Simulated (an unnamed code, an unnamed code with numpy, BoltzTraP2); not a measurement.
**KScSe2 (invented, CuAu-ordered zincblende type): deformation potentials from strained cells**

What does a small strain do to the gap and valleys of KScSe2 (invented, CuAu-ordered zincblende type)? The cell was relaxed beforehand at this level; its volume lies 19.1 % under that of the starting entry.

Program: the unnamed code. Level of theory: DFT PBE, scalar-relativistic, plane waves, PAW. Results are calculated unless marked as measured.

This is a report of a sequence of runs, with most program output left out.

### Step 1. Starting point

The structure is tetragonal, space group P-4m2 (No. 115). The conventional cell has a = 4.313 Å, b = 4.313 Å, c = 7.639 Å, α = 90.00°, β = 90.00°, γ = 90.00°. Nearest to K lie 4 Se at 3.21 Å. Sc has 4 Se at 2.59 Å nearest. Nearest to Se lie 2 Sc at 2.59 Å and 2 K at 3.21 Å. Farther neighbours and most contacts between anions are not listed.

### Step 2. Tight relaxation

The runs that follow take small differences, which need a base closer to rest than an ordinary relaxation gives.

File input.yaml:

```yaml
crystal:
  lattice:
    - [4.312786592, 0.0, 0.0]
    - [0.0, 4.312786592, 0.0]
    - [0.0, 0.0, 7.6394828044]
  atoms:
    - { symbol: K, position: [0.0, 0.0, 0.0] }
    - { symbol: Sc, position: [0.5, 0.5, 0.5] }
    - { symbol: Se, position: [0.0, 0.5, 0.3117706232] }
    - { symbol: Se, position: [0.5, 0.0, 0.6882293768] }
kpoints:
  mp_grid: { grid: [6, 6, 4] }
hamiltonian:
  xc: pbe
scf:
  occupations: { method: fixed }
output:
  forces: true
  stress: true
  eigenvalues: true
relax:
  adjacent_minimum: "off"
  f_tol: 0.001
  max_steps: 60
  cell: { stress_tol: 0.01 }
```

On the command line:

```
$ dft run input.yaml --threads 2 --pin off --max-ram 5120MiB --backend cpu --events-out ev --progress --plain --runs-dir out
```

Wall time 23 s (2 threads of Arm Neoverse V1, shared host); peak memory 0.44 GiB; 45 s of CPU time.

Little changed from the start: no atom moved by 0.005 Å and no cell edge by 0.1 %.

Numbers from this step:

| Quantity | Value |
| --- | --- |
| free energy | -14617.4055 eV |
| pressure | -0.004959 GPa |
| energy per atom | -3654.3514 eV |
| volume per atom | 35.51 Å³ |
| VBM k | 0, 0, 0 |
| CBM k | -0.5, -0.5, -0.5 |
| gap on the ground-state mesh | 2.285 eV |
| direct gap on the ground-state mesh | 2.514 eV |

### Step 3. Effective masses

Central differences along 13 directions give the curvature at each extremum. Two step lengths are used, which the caption names.

File input.yaml:

```yaml
crystal:
  lattice:
    - [4.3119957355, 0.0, 0.0]
    - [0.0, 4.3119957355, 0.0]
    - [0.0, 0.0, 7.6402128546]
  atoms:
    - { symbol: K, position: [0.0, 0.0, 0.0] }
    - { symbol: Sc, position: [0.5, 0.5, 0.5] }
    - { symbol: Se, position: [0.0, 0.5, 0.3116785084] }
    - { symbol: Se, position: [0.5, 0.0, 0.6883214916] }
kpoints:
  mp_grid: { grid: [6, 6, 4] }
hamiltonian:
  xc: pbe
scf:
  occupations: { method: gaussian, width: 0.01 }
  n_extra_bands: 10
output:
  eigenvalues: true
  eigenstates:
    kpoints:
      - [-0.5, -0.5, -0.5]
      - [-0.494509797, -0.5, -0.5]
      - [-0.5, -0.494509797, -0.5]
      - [-0.5, -0.5, -0.490272179]
      - [-0.49611784, -0.49611784, -0.5]
      - [-0.49611784, -0.50388216, -0.5]
      - [-0.49611784, -0.5, -0.493121392]
      - [-0.49611784, -0.5, -0.506878608]
      [... 204 more points cut here ...]
checkpoint:
  read: start.run
  write: ck
  compress: false
  write_wavefunctions: false
  write_every: 100000
```

Elapsed: 55 s, on 2 threads; peak memory 0.73 GiB; 1.8 min of CPU time.

Numbers from this step:

- gap: 2.285 eV
- gap on the ground-state mesh: 2.286 eV
- least direct gap at the extrema: 2.514 eV

Principal masses from central differences at 0.008 and 0.03 1/Å; none where several bands meet, where no mass tensor could be fitted or where the gap at the point is too small for a parabola. Band extrema:

```csv
band,point,k1,k2,k3,valleys in the zone,degeneracy,E - E_VBM (eV),direct gap there (eV),m1 (m_e),m2 (m_e),m3 (m_e),DOS mass of one valley (m_e),conductivity mass (m_e),non-parabolicity (1/eV)
conduction,A,-0.5,-0.5,-0.5,1,2,2.285,2.798,-,-,-,-,-,-
conduction,Z,0,0,-0.5,1,1,2.64,2.655,3.25,3.25,4.9,3.73,3.66,-
valence,Γ,0,0,0,1,2,0,2.728,-,-,-,-,-,-
valence,M,-0.5,-0.5,0,1,1,-0.2267,2.514,0.977,25.5,25.5,8.6,2.72,-
```

The refined gap is 2.285 eV, within a few meV of the value on the ground-state mesh.

### Step 4. Strained cell: uniform, +0.5 %

Uniform scaling of the cell gives the volume potentials and the stiffness against it.

The cell differs from the one that the last finished run ended in (a 4.312 → 4.334 Å, b 4.312 → 4.334 Å, c 7.640 → 7.678 Å).

File input.yaml:

```yaml
crystal:
  lattice:
    - [4.3335557141, 0.0, 0.0]
    - [0.0, 4.3335557141, 0.0]
    - [0.0, 0.0, 7.6784139189]
  atoms:
    - { symbol: K, position: [0.0, 0.0, 0.0] }
    - { symbol: Sc, position: [0.5, 0.5, 0.5] }
    - { symbol: Se, position: [0.0, 0.5, 0.3116785084] }
    - { symbol: Se, position: [0.5, 0.0, 0.6883214916] }
kpoints:
  mp_grid: { grid: [6, 6, 4] }
hamiltonian:
  xc: pbe
scf:
  occupations: { method: gaussian, width: 0.01 }
  n_extra_bands: 8
output:
  forces: true
  stress: true
  eigenvalues: true
  eigenstates: { kpoints: [[0.5, 0.5, 0.5], [0.0, 0.0, 0.5], [0.0, 0.0, 0.0]] }
  write_potential: true
  volumetric_format: npy
relax:
  adjacent_minimum: "off"
  f_tol: 0.002
  max_steps: 30
```

Wall time 30 s (2 threads); peak memory 0.45 GiB; 59 s of CPU time.

The steps of the relaxation:

```csv
step,energy less that of the first step (eV),largest force component (eV/Å)
1,0.0000,0.0684
2,-0.0006,0.0233
3,-0.0007,0.0000
4,-0.0007,0.0001
```

The run keeps the 8 symmetry operations that it works with, so distortions that break them were not tested.

The atoms that moved most (Å):

```csv
atom,dx,dy,dz,length
Se3,0.000,0.000,0.010,0.010
Se4,0.000,0.000,-0.010,0.010
```

The relaxed structure:

```xyz
4
Lattice="4.3336 0.0000 0.0000 0.0000 4.3336 0.0000 0.0000 0.0000 7.6784" Properties=species:S:1:pos:R:3 pbc="T T T"
K     0.0000    0.0000    0.0000
Sc    2.1668    2.1668    3.8392
Se    0.0000    2.1668    2.4035
Se    2.1668    0.0000    5.2749
```

From the run's Fermi level; bands 1 to 26 are filled. Levels at the listed points:

```csv
k1,k2,k3,band 24 (eV),band 25 (eV),band 26 (eV),band 27 (eV),band 28 (eV),band 29 (eV)
0.5,0.5,0.5,-1.851,-1.851,-1.627,1.139,1.139,1.76
0,0,0.5,-2.392,-1.152,-1.152,1.486,1.732,1.98
0,0,0,-2.302,-1.139,-1.139,1.56,1.676,1.732
```

The pressure is -0.38 GPa.

First to last step the energy falls by 0.001 eV; the largest move, 0.010 Å, is that of Se3 and 1 other atom alike.

### Step 5. Strained cell: uniform, -0.5 %

The opposite sign, so that central differences cancel the even orders.

The cell differs from the one that the last finished run ended in (a 4.334 → 4.290 Å, b 4.334 → 4.290 Å, c 7.678 → 7.602 Å).

input.yaml, as its differences from that of step 4:

```diff
@@ -2,5 +2,5 @@
   lattice:
-    - [4.3335557141, 0.0, 0.0]
-    - [0.0, 4.3335557141, 0.0]
-    - [0.0, 0.0, 7.6784139189]
+    - [4.2904357568, 0.0, 0.0]
+    - [0.0, 4.2904357568, 0.0]
+    - [0.0, 0.0, 7.6020117903]
   atoms:
```

It took 29 s on 2 threads; peak memory 0.45 GiB.

Relaxation path:

```csv
step,energy less that of the first step (eV),largest force component (eV/Å)
1,0.0000,0.0707
2,-0.0006,0.0239
3,-0.0007,0.0003
4,-0.0007,0.0003
```

The run keeps the 8 symmetry operations that it works with, so distortions that break them were not tested.

Final coordinates:

```cif
data_structure
_symmetry_space_group_name_H-M 'P 1'
_symmetry_Int_Tables_number 1
_cell_length_a 4.2904
_cell_length_b 4.2904
_cell_length_c 7.6020
_cell_angle_alpha 90.000
_cell_angle_beta 90.000
_cell_angle_gamma 90.000
_cell_volume 139.94
loop_
_atom_site_label
_atom_site_type_symbol
_atom_site_fract_x
_atom_site_fract_y
_atom_site_fract_z
_atom_site_occupancy
K1 K 0.00000 0.00000 0.00000 1
Sc2 Sc 0.50000 0.50000 0.50000 1
Se3 Se 0.00000 0.50000 0.31037 1
Se4 Se 0.50000 0.00000 0.68963 1
```

From the run's Fermi level; bands 1 to 26 are filled. Levels at the listed points:

```csv
k1,k2,k3,band 24 (eV),band 25 (eV),band 26 (eV),band 27 (eV),band 28 (eV),band 29 (eV)
0.5,0.5,0.5,-1.872,-1.872,-1.683,1.146,1.146,1.835
0,0,0.5,-2.397,-1.162,-1.162,1.51,1.781,2.012
0,0,0,-2.327,-1.146,-1.146,1.609,1.729,1.78
```

The pressure is 0.40 GPa.

First to last step the energy falls by 0.001 eV; the largest move, 0.010 Å, is that of Se4 and 1 other atom alike.

### Step 6. Strained cell: along x, +0.5 %

A stretch along x gives the potentials and stresses for that axis.

The cell differs from the one that the last finished run ended in (a 4.290 → 4.334 Å, b 4.290 → 4.312 Å, c 7.602 → 7.640 Å).

input.yaml, as its differences from that of step 5:

```diff
@@ -2,5 +2,5 @@
   lattice:
-    - [4.2904357568, 0.0, 0.0]
-    - [0.0, 4.2904357568, 0.0]
-    - [0.0, 0.0, 7.6020117903]
+    - [4.3335557141, 0.0, 0.0]
+    - [0.0, 4.3119957355, 0.0]
+    - [0.0, 0.0, 7.6402128546]
   atoms:
```

It took 47 s on 2 threads; peak memory 0.5 GiB.

Step by step:

```csv
step,energy less that of the first step (eV),largest force component (eV/Å)
1,0.0000,0.0571
2,-0.0002,0.0424
3,-0.0003,0.0025
4,-0.0003,0.0008
```

The run keeps the 4 symmetry operations that it works with, so distortions that break them were not tested.

The relaxed structure:

```cif
data_structure
_symmetry_space_group_name_H-M 'P 1'
_symmetry_Int_Tables_number 1
_cell_length_a 4.3336
_cell_length_b 4.3120
_cell_length_c 7.6402
_cell_angle_alpha 90.000
_cell_angle_beta 90.000
_cell_angle_gamma 90.000
_cell_volume 142.77
loop_
_atom_site_label
_atom_site_type_symbol
_atom_site_fract_x
_atom_site_fract_y
_atom_site_fract_z
_atom_site_occupancy
K1 K 0.00000 0.00000 0.99971 1
Sc2 Sc 0.50000 0.50000 0.49958 1
Se3 Se 0.00000 0.50000 0.31255 1
Se4 Se 0.50000 0.00000 0.68816 1
```

From the run's Fermi level; bands 1 to 26 are filled. Levels at the listed points:

```csv
k1,k2,k3,band 24 (eV),band 25 (eV),band 26 (eV),band 27 (eV),band 28 (eV),band 29 (eV)
0.5,0.5,0.5,-1.869,-1.852,-1.647,1.133,1.138,1.772
0,0,0.5,-2.395,-1.181,-1.146,1.488,1.74,1.997
0,0,0,-2.313,-1.167,-1.133,1.571,1.696,1.739
```

First to last step the energy falls by 0.000 eV; the largest move, 0.007 Å, is that of Se3.

### Step 7. Strained cell: along x, -0.5 %

The cell differs from the one that the last finished run ended in (a 4.334 → 4.290 Å).

input.yaml, as its differences from that of step 6:

```diff
@@ -2,3 +2,3 @@
   lattice:
-    - [4.3335557141, 0.0, 0.0]
+    - [4.2904357568, 0.0, 0.0]
     - [0.0, 4.3119957355, 0.0]
```

Elapsed: 43 s, on 2 threads; peak memory 0.5 GiB.

The steps of the relaxation:

```csv
step,energy less that of the first step (eV),largest force component (eV/Å)
1,0.0000,0.0589
2,-0.0002,0.0405
3,-0.0003,0.0023
4,-0.0003,0.0002
```

Forces are held to the 4 operations that the run works with; a distortion that breaks them can't arise in this run.

The relaxed structure:

```cif
data_structure
_symmetry_space_group_name_H-M 'P 1'
_symmetry_Int_Tables_number 1
_cell_length_a 4.2904
_cell_length_b 4.3120
_cell_length_c 7.6402
_cell_angle_alpha 90.000
_cell_angle_beta 90.000
_cell_angle_gamma 90.000
_cell_volume 141.35
loop_
_atom_site_label
_atom_site_type_symbol
_atom_site_fract_x
_atom_site_fract_y
_atom_site_fract_z
_atom_site_occupancy
K1 K 0.00000 0.00000 0.00032 1
Sc2 Sc 0.50000 0.50000 0.50042 1
Se3 Se 0.00000 0.50000 0.31082 1
Se4 Se 0.50000 0.00000 0.68844 1
```

From the run's Fermi level; bands 1 to 26 are filled. Levels at the listed points:

```csv
k1,k2,k3,band 24 (eV),band 25 (eV),band 26 (eV),band 27 (eV),band 28 (eV),band 29 (eV)
0.5,0.5,0.5,-1.886,-1.869,-1.678,1.133,1.137,1.806
0,0,0.5,-2.393,-1.183,-1.147,1.492,1.757,1.981
0,0,0,-2.331,-1.168,-1.133,1.585,1.691,1.756
```

### Step 8. Strained cell: along z, +0.5 %

A stretch along z gives the potentials and stresses for that axis.

The cell differs from the one that the last finished run ended in (a 4.290 → 4.312 Å, c 7.640 → 7.678 Å).

input.yaml, as its differences from that of step 7:

```diff
@@ -2,5 +2,5 @@
   lattice:
-    - [4.2904357568, 0.0, 0.0]
+    - [4.3119957355, 0.0, 0.0]
     - [0.0, 4.3119957355, 0.0]
-    - [0.0, 0.0, 7.6402128546]
+    - [0.0, 0.0, 7.6784139189]
   atoms:
```

Wall time 21 s (2 threads); peak memory 0.45 GiB; 42 s of CPU time.

From the run's Fermi level; bands 1 to 26 are filled. Levels at the listed points:

```csv
k1,k2,k3,band 24 (eV),band 25 (eV),band 26 (eV),band 27 (eV),band 28 (eV),band 29 (eV)
0.5,0.5,0.5,-1.868,-1.868,-1.657,1.139,1.139,1.793
0,0,0.5,-2.391,-1.153,-1.153,1.49,1.749,1.965
0,0,0,-2.319,-1.139,-1.139,1.576,1.669,1.748
```

### Step 9. Strained cell: along z, -0.5 %

The cell differs from the one that the last finished run ended in (c 7.678 → 7.602 Å).

input.yaml, as its differences from that of step 8:

```diff
@@ -4,3 +4,3 @@
     - [0.0, 4.3119957355, 0.0]
-    - [0.0, 0.0, 7.6784139189]
+    - [0.0, 0.0, 7.6020117903]
   atoms:
```

Elapsed: 21 s, on 2 threads; peak memory 0.44 GiB.

From the run's Fermi level; bands 1 to 26 are filled. Levels at the listed points:

```csv
k1,k2,k3,band 24 (eV),band 25 (eV),band 26 (eV),band 27 (eV),band 28 (eV),band 29 (eV)
0.5,0.5,0.5,-1.855,-1.855,-1.653,1.146,1.146,1.801
0,0,0.5,-2.398,-1.161,-1.161,1.506,1.763,2.028
0,0,0,-2.31,-1.146,-1.146,1.596,1.733,1.762
```

### Step 10. Deformation potentials

Levels of different cells share no zero. Differences between bands need none; single edges are taken against the potential at the nuclei and a deep semicore band.

This step: DFT PBE, scalar-relativistic, plane waves, PAW (unnamed code with numpy post-processing).

Numbers from this step:

```yaml
modulus_for_uniform_scaling_voigt: 26.1 GPa
conduction_volume_potential: 1.855 eV, from the deepest semicore band
valence_volume_potential: 2.307 eV, from the deepest semicore band
longitudinal_constants: 40, 40, 45.9 GPa, along x, y and z of the run's Cartesian frame, ions relaxed
effective_acoustic_potentials: 1.97, 3.72 eV, electrons and holes, as the scattering model takes them: the volume part, with a shear part where a uniaxial potential or b and d were obtained; below cubic symmetry the r.m.s. over the strain directions that were run, each counted once
bulk_modulus: 25.1 GPa
volume_deformation_potential_of_the_gap: -0.452 eV, dE_gap/dlnV
pressure_coefficient_of_the_gap: 7.6 meV/GPa
```

Central differences at +-0.005; hydro per unit volume strain; mean over a degenerate set; potential at the nuclei: smooth potential under a Gaussian of 0.2 Å, mean over atoms; neither reference gives absolute potentials. Deformation, by row:

```csv
strain,band,point,kx (Å⁻¹),ky (Å⁻¹),kz (Å⁻¹),"dE/d(strain), from the electrostatic potential at the nuclei (eV)",the same from the deepest semicore band (eV),lowest branch less the mean (eV),highest branch less the mean (eV)
hydro,conduction,A,-0.729,-0.729,-0.411,1.137,1.855,0,0
hydro,conduction,Z,0,0,-0.411,0.577,1.295,-,-
hydro,valence,Γ,0,0,0,1.589,2.307,0,0
xx,conduction,A,-0.729,-0.729,-0.411,0.459,1.698,-0.495,0.495
xx,conduction,Z,0,0,-0.411,0.069,1.308,-,-
xx,valence,Γ,0,0,0,0.436,1.675,-3.496,3.496
zz,conduction,A,-0.729,-0.729,-0.411,2.483,2.154,0,0
zz,conduction,Z,0,0,-0.411,1.594,1.266,-,-
zz,valence,Γ,0,0,0,3.878,3.55,0,0
```

One per cent more volume, by uniform scaling, moves the gap of 2.29 eV by -5 meV.

### Step 11. Outcome

* modulus for uniform scaling (Voigt): 26.1 GPa
* conduction volume potential: 1.855 eV, from the deepest semicore band
* valence volume potential: 2.307 eV, from the deepest semicore band
* longitudinal constants: 40, 40, 45.9 GPa, along x, y and z of the run's Cartesian frame, ions relaxed
* effective acoustic potentials: 1.97, 3.72 eV, electrons and holes, as the scattering model takes them: the volume part, with a shear part where a uniaxial potential or b and d were obtained; below cubic symmetry the r.m.s. over the strain directions that were run, each counted once
* bulk modulus: 25.1 GPa
* volume deformation potential of the gap: -0.452 eV, dE_gap/dlnV
* pressure coefficient of the gap: 7.6 meV/GPa

The gap changes by -0.45 eV per unit of uniform volume strain, and by 8 meV per GPa of hydrostatic pressure. Uniform shrinking of the cell opens the gap. Pressure strains the axes unevenly, so the pressure coefficient follows from the strain along each axis and is not the volume potential over the bulk modulus. Differences between bands need no reference. Shifts of a single edge depend on the reference, and neither one used here is absolute. Spin–orbit coupling is left out, which can shift and split bands of the heavier elements. The structure was built on a prototype and is not known to exist; its stability against other structures was not tested. Below cubic symmetry pressure strains the axes unequally, so the pressure coefficient is built from the potentials along the axes and differs from −a/B.

[Launcher and loader lines and one remark on files are left out of these logs.]

[Logs are printed without paths, hosts, clocks, repeated set-up lines and the standing remarks that a program may print on its own settings, such as how far it seeks lower states.]

[Hosts, paths, dates, database ids (printed as entryN), source tags and the programs' standing remarks are cut or masked in the printed files.]
